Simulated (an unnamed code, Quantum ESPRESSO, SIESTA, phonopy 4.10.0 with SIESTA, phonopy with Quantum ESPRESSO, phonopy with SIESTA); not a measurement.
# LiSc3 (Pm-3m): converging finite-displacement phonons, part 3 of 3

Wanted: convergence of finite-displacement phonons of LiSc3 (Pm-3m).

Quantum ESPRESSO 7.5; DFT LDA, plane waves, GBRV ultrasoft pseudopotentials (first level; the others are named where they enter).

So far, highest optical zone-centre mode (no LO-TO term) (cm⁻¹): step 5 (from forces to phonons, Quantum ESPRESSO LDA (own cell)) 329; step 7 (from forces to phonons, shift 0.02 Å) 339; step 10 (from forces to phonons, shift 0.001 Å) 341; step 13 (force constants by phonopy, shift 0.005 Å) 339; step 16 (force constants by phonopy, shift 0.05 Å) 339.

The structure was built from a prototype and need not be the compound's stable phase.

## Step 19: From forces to phonons, shift 0.1 Å

Level of this step: DFT LDA, numerical atomic orbitals (SZP), PseudoDojo norm-conserving pseudopotentials converted to PSML (phonopy 4.10.0 with SIESTA).

Contents of phonons.py:

```python
import numpy as np
import phonopy

ph = phonopy.load('phonopy_disp.yaml', produce_fc=False, is_nac=False)
f = np.load('forces.npy')
ph.forces = f - f.mean(axis=1, keepdims=True)
ph.produce_force_constants()
ph.symmetrize_force_constants()
ph.run_qpoints([[0, 0, 0]])
print('THz', np.round(ph.qpoints.frequencies[0], 3))
ph.set_irreps([0, 0, 0], degeneracy_tolerance=0.05)
ph.show_irreps()
```

The run is started by

```sh
$ python phonons.py
```

The log of the run:

```text
THz [ 0.     0.     0.     4.035  4.035  4.035  7.364  7.364  7.364 10.173
 10.173 10.173]

-------------------------------
  Irreducible representations
-------------------------------
q-point: [0. 0. 0.]
Point group: m-3m
Point group at q-point: m-3m

Original rotation matrices:

     1         2         3         4         5         6
 --------  --------  --------  --------  --------  --------
  1  0  0  -1  0  0   0 -1  0   0  1  0  -1  0  0   1  0  0
  0  1  0   0 -1  0   1  0  0  -1  0  0   0 -1  0   0  1  0
  0  0  1   0  0 -1   0  0  1   0  0 -1   0  0  1   0  0 -1

     7         8         9        10        11        12
 --------  --------  --------  --------  --------  --------
[...]
13        14        15        16        17        18
 --------  --------  --------  --------  --------  --------
[...]
37        38        39        40        41        42
[...]
43        44        45        46        47        48
[...]
Transformation matrix:

 1.000  0.000  0.000
 0.000  1.000  0.000
 0.000  0.000  1.000
[...]
C4^2       sgh       C2        sgd       C3        S6
[...]
C2        sgd       C3        S6        C4        S4
[...]
C3        S6        C2        sgd       C3        S6
[...]
C4        S4        C3        S6        C4        S4
[...]
C3        S6        C2        sgd       C3        S6
 --------  --------  --------  --------  --------  --------
[...]
C2        sgd       C3        S6        C4        S4
 --------  --------  --------  --------  --------  --------
[...]
0  0 -1   0  0  1   0  0 -1   0  0  1   0  0 -1   0  0  1
  0 -1  0   0  1  0  -1  0  0   1  0  0   0  1  0   0 -1  0

Character table:

  1 (  -0.000): T1u
    ( 3,   0.0) ( 3, 180.0) ( 1,   0.0) ( 1, 180.0) ( 1, 180.0) ( 1,   0.0)
    ( 1,   0.0) ( 1, 180.0) ( 1, 180.0) ( 1,   0.0) ( 1, 180.0) ( 1,   0.0)
    ( 1, 180.0) ( 1,   0.0) ( 1, 180.0) ( 1,   0.0) ( 0,   0.0) ( 0,   0.0)
[...]
4 (   4.035): T2u
[...]
7 (   7.364): T1u
[...]
10 (  10.173): T1u
[...]
( 0,   0.0) ( 0,   0.0) ( 1, 180.0) ( 1,   0.0) ( 0,   0.0) ( 0,   0.0)
    ( 1, 180.0) ( 1,   0.0) ( 0,   0.0) ( 0,   0.0) ( 1,   0.0) ( 1, 180.0)
```

The highest optical mode goes from 329 cm⁻¹ in the first run to 339 cm⁻¹ in the same cell.

## Step 20: The two compared: Quantum ESPRESSO LDA GBRV ultrasoft 45 (own cell) and SIESTA LDA SZP, shift 0.1 A

Numbers from this step:

```yaml
root_mean_square_difference: 7.36 cm⁻¹
largest_difference: 9.95 cm⁻¹
```

Optical modes, paired by symmetry label. Frequencies side by side, by row:

| q (reciprocal lattice) | mode | Quantum ESPRESSO LDA GBRV ultrasoft 45 (own cell) (cm⁻¹) | SIESTA LDA SZP, shift 0.1 A (cm⁻¹) |
| --- | --- | --- | --- |
| 0 0 0 | 4 | 134 | 134.6 |
| 0 0 0 | 5 | 134 | 134.6 |
| 0 0 0 | 6 | 134 | 134.6 |
| 0 0 0 | 7 | 237.7 | 245.6 |
| 0 0 0 | 8 | 237.7 | 245.6 |
| 0 0 0 | 9 | 237.7 | 245.6 |
| 0 0 0 | 10 | 329.4 | 339.3 |
| 0 0 0 | 11 | 329.4 | 339.3 |
| 0 0 0 | 12 | 329.4 | 339.3 |

The largest difference on the solved modes is 9.9 cm⁻¹, 3.0 % of the first level's highest frequency, on a mode that goes from 329 to 339 cm⁻¹.

## Step 21: Displaced cells, shift 0.2 Å

Contents of forces.py:

```python
import os
import numpy as np
from ase.io import read, write
from ase.units import Rydberg
from ase.calculators.siesta import Siesta
from ase.calculators.siesta.parameters import Species
from glob import glob

def calculator(label):
    return Siesta(label='siesta', directory=label, command='mpirun -n 4 siesta < PREFIX.fdf > PREFIX.out', xc='PW92', basis_set='SZP',
                  energy_shift=0.002 * Rydberg, mesh_cutoff=800 * Rydberg, spin='non-polarized', pseudo_path=os.path.abspath('pseudo'), symlink_pseudos=True,
                  species=[Species(symbol=e, basis_set='SZP', pseudopotential=e + '.psml') for e in ['Li', 'Sc']],
                  fdf_arguments={'kgrid.MonkhorstPack': ['10 0 0 0.0', '0 10 0 0.0', '0 0 10 0.0'], 'SCF.DM.Tolerance': 1e-6, 'MaxSCFIterations': 200, 'SCF.MustConverge': True,
                                 'ElectronicTemperature': '0.1 eV', 'SCF.Mixer.Weight': 0.2, 'SCF.Mixer.History': 8, 'Diag.ParallelOverK': True, 'PAO.Polarization.NonPerturbative': True,
                                 'Grid.CellSampling': ['0.5 0.5 0.0', '0.5 0.0 0.5', '0.0 0.5 0.5']})

forces = []
for name in sorted(glob('POSCAR-*')):
    atoms = read(name, format='vasp')
    atoms.calc = calculator(name.replace('POSCAR', 'disp'))
    forces.append(atoms.get_forces())
    print(name, 'energy', round(atoms.get_potential_energy(), 6), 'eV  largest force', round(float(abs(forces[-1]).max()), 5), 'eV/A', flush=True)
np.save('forces.npy', np.array(forces))
```

Contents of POSCAR:

```
Li Sc
 1.0000000000000000
     4.4028150999999980    0.0000000000000000    0.0000000000000000
     0.0000000000000000    4.4028150999999980    0.0000000000000000
     0.0000000000000000    0.0000000000000000    4.4028150999999980
 Li  Sc 
   1   3
Direct
  0.0000000000000000  0.0000000000000000  0.0000000000000000
  0.5000000000000000  0.5000000000000000  0.0000000000000000
  0.5000000000000000  0.0000000000000000  0.5000000000000000
  0.0000000000000000  0.5000000000000000  0.5000000000000000
```

Contents of displace.py:

```python
import phonopy
from phonopy.interface.calculator import read_crystal_structure, write_supercells_with_displacements

cell, info = read_crystal_structure('POSCAR', interface_mode='vasp')
ph = phonopy.Phonopy(cell, supercell_matrix=[1, 1, 1], primitive_matrix='P')
ph.generate_displacements(distance=0.2)
write_supercells_with_displacements('vasp', ph.supercell, ph.supercells_with_displacements)
ph.save('phonopy_disp.yaml')
print(len(ph.supercells_with_displacements), 'displaced supercells of', len(ph.supercell), 'atoms')
```

The run is started by

```sh
$ python displace.py
$ python forces.py
```

The log of the run:

```text
POSCAR-001 energy -4139.776496 eV  largest force 0.55904 eV/A
POSCAR-002 energy -4139.725467 eV  largest force 0.95435 eV/A
```

The largest force components lie between 0.56 and 0.95 eV/Å.

## Step 22: From forces to phonons, shift 0.2 Å

phonons.py is that of step 19.

The run is started by

```sh
$ python phonons.py
```

The log of the run:

```text
THz [-0.     0.     0.     4.003  4.003  4.003  7.32   7.32   7.32  10.183
 10.183 10.183]

-------------------------------
  Irreducible representations
-------------------------------
q-point: [0. 0. 0.]
Point group: m-3m
Point group at q-point: m-3m

Original rotation matrices:

     1         2         3         4         5         6
 --------  --------  --------  --------  --------  --------
  1  0  0  -1  0  0   0 -1  0   0  1  0  -1  0  0   1  0  0
  0  1  0   0 -1  0   1  0  0  -1  0  0   0 -1  0   0  1  0
  0  0  1   0  0 -1   0  0  1   0  0 -1   0  0  1   0  0 -1

     7         8         9        10        11        12
 --------  --------  --------  --------  --------  --------
[...]
13        14        15        16        17        18
 --------  --------  --------  --------  --------  --------
[...]
37        38        39        40        41        42
[...]
43        44        45        46        47        48
[...]
Transformation matrix:

 1.000  0.000  0.000
 0.000  1.000  0.000
 0.000  0.000  1.000
[...]
C4^2       sgh       C2        sgd       C3        S6
[...]
C2        sgd       C3        S6        C4        S4
[...]
C3        S6        C2        sgd       C3        S6
[...]
C4        S4        C3        S6        C4        S4
[...]
C3        S6        C2        sgd       C3        S6
 --------  --------  --------  --------  --------  --------
[...]
C2        sgd       C3        S6        C4        S4
 --------  --------  --------  --------  --------  --------
[...]
0  0 -1   0  0  1   0  0 -1   0  0  1   0  0 -1   0  0  1
  0 -1  0   0  1  0  -1  0  0   1  0  0   0  1  0   0 -1  0

Character table:

  1 (  -0.000): T1u
    ( 3,   0.0) ( 3, 180.0) ( 1,   0.0) ( 1, 180.0) ( 1, 180.0) ( 1,   0.0)
    ( 1,   0.0) ( 1, 180.0) ( 1, 180.0) ( 1,   0.0) ( 1, 180.0) ( 1,   0.0)
    ( 1, 180.0) ( 1,   0.0) ( 1, 180.0) ( 1,   0.0) ( 0,   0.0) ( 0,   0.0)
[...]
4 (   4.003): T2u
[...]
7 (   7.320): T1u
[...]
10 (  10.183): T1u
[...]
( 0,   0.0) ( 0,   0.0) ( 1, 180.0) ( 1,   0.0) ( 0,   0.0) ( 0,   0.0)
    ( 1, 180.0) ( 1,   0.0) ( 0,   0.0) ( 0,   0.0) ( 1,   0.0) ( 1, 180.0)
```

The highest optical mode goes from 329 cm⁻¹ in the first run to 340 cm⁻¹ in the same cell.

## Step 23: The two compared: Quantum ESPRESSO LDA GBRV ultrasoft 45 (own cell) and SIESTA LDA SZP, shift 0.2 A

Worked out from the results:

```
root-mean-square difference : 7.02 cm⁻¹
largest difference          : 10.28 cm⁻¹
```

Optical modes, paired by symmetry label. Frequencies side by side, by row:

```csv
q (reciprocal lattice),mode,Quantum ESPRESSO LDA GBRV ultrasoft 45 (own cell) (cm⁻¹),"SIESTA LDA SZP, shift 0.2 A (cm⁻¹)"
0 0 0,4,134,133.5
0 0 0,5,134,133.5
0 0 0,6,134,133.5
0 0 0,7,237.7,244.2
0 0 0,8,237.7,244.2
0 0 0,9,237.7,244.2
0 0 0,10,329.4,339.7
0 0 0,11,329.4,339.7
0 0 0,12,329.4,339.7
```

The largest difference on the solved modes is 10.3 cm⁻¹, 3.1 % of the first level's highest frequency, on a mode that goes from 329 to 340 cm⁻¹.

## Step 24: All levels side by side

Results are set side by side.

Optical modes at the zone centre, no LO-TO term. Levels:

```
                                            level  volume (Å³/atom)  highest (cm⁻¹)  median (cm⁻¹)  lowest optical (cm⁻¹)  imaginary modes
Quantum ESPRESSO LDA GBRV ultrasoft 45 (own cell)             21.34           329.4          237.7                    134                0
                     SIESTA LDA SZP, shift 0.02 A             21.34           339.2          245.5                  134.7                0
                    SIESTA LDA SZP, shift 0.001 A             21.34           341.1          244.2                    133                0
                    SIESTA LDA SZP, shift 0.005 A             21.34           339.2            245                  134.3                0
                     SIESTA LDA SZP, shift 0.05 A             21.34           339.2          245.9                    135                0
                      SIESTA LDA SZP, shift 0.1 A             21.34           339.3          245.6                  134.6                0
                      SIESTA LDA SZP, shift 0.2 A             21.34           339.7          244.2                  133.5                0
```

The highest mode spans 329.4 to 341.1 cm⁻¹ over the rows.

## Step 25: Summary of results

```json
{
  "space group after relaxation": "Pm-3m",
  "highest and lowest optical mode, Quantum ESPRESSO LDA GBRV ultrasoft 45 (own cell)": "329 and 134 cm⁻¹",
  "highest and lowest optical mode, SIESTA LDA SZP, shift 0.02 A": "339 and 135 cm⁻¹",
  "highest and lowest optical mode, SIESTA LDA SZP, shift 0.001 A": "341 and 133 cm⁻¹",
  "highest and lowest optical mode, SIESTA LDA SZP, shift 0.005 A": "339 and 134 cm⁻¹",
  "highest and lowest optical mode, SIESTA LDA SZP, shift 0.05 A": "339 and 135 cm⁻¹",
  "highest and lowest optical mode, SIESTA LDA SZP, shift 0.1 A": "339 and 135 cm⁻¹",
  "highest and lowest optical mode, SIESTA LDA SZP, shift 0.2 A": "340 and 134 cm⁻¹",
  "highest optical zone-centre mode (no LO-TO term) (first level)": "329.4 cm⁻¹"
}
```

Beside shift 0.02 A, shift 0.001 A, shift 0.005 A, shift 0.05 A, shift 0.1 A and shift 0.2 A hold all modes within the tolerance of 3 cm⁻¹, so every setting tried is enough at that level. Against the plane-wave reference shift 0.02 A misses by 2.2 % of its highest frequency (root mean square), an offset that the series doesn't resolve (program, basis, potentials). With Quantum ESPRESSO LDA the optical modes of LiSc3 at the zone centre run from 134 to 329 cm⁻¹, so it is stable at Γ. No row of the table has an imaginary mode at the zone centre; other wavevectors were not solved. All members share one cell. Only the limit of small shifts gives harmonic frequencies; anharmonic terms grow as the square of the shift, soonest in soft modes. Linewidths and thermal expansion are left out. In a metal the frequencies hang on the k mesh and the smearing, most of all near Kohn anomalies. The unnamed code's run uses PAW files made for PBE under another functional. The structure is a hypothetical one, built on a prototype. The electrons are smeared by 0.1 eV in the forces, which acts like an electron temperature; in a metal or semimetal, modes can move by several per cent with it and with the k mesh.

[Host names and launcher messages were left out of these logs when they were recorded.]

[Logs are printed without paths, hosts, clocks, repeated set-up lines and the standing remarks that a program may print on its own settings, such as how far it seeks lower states.]

[Hosts, paths, dates, database ids (printed as entryN), source tags and the programs' standing remarks are cut or masked in the printed files.]
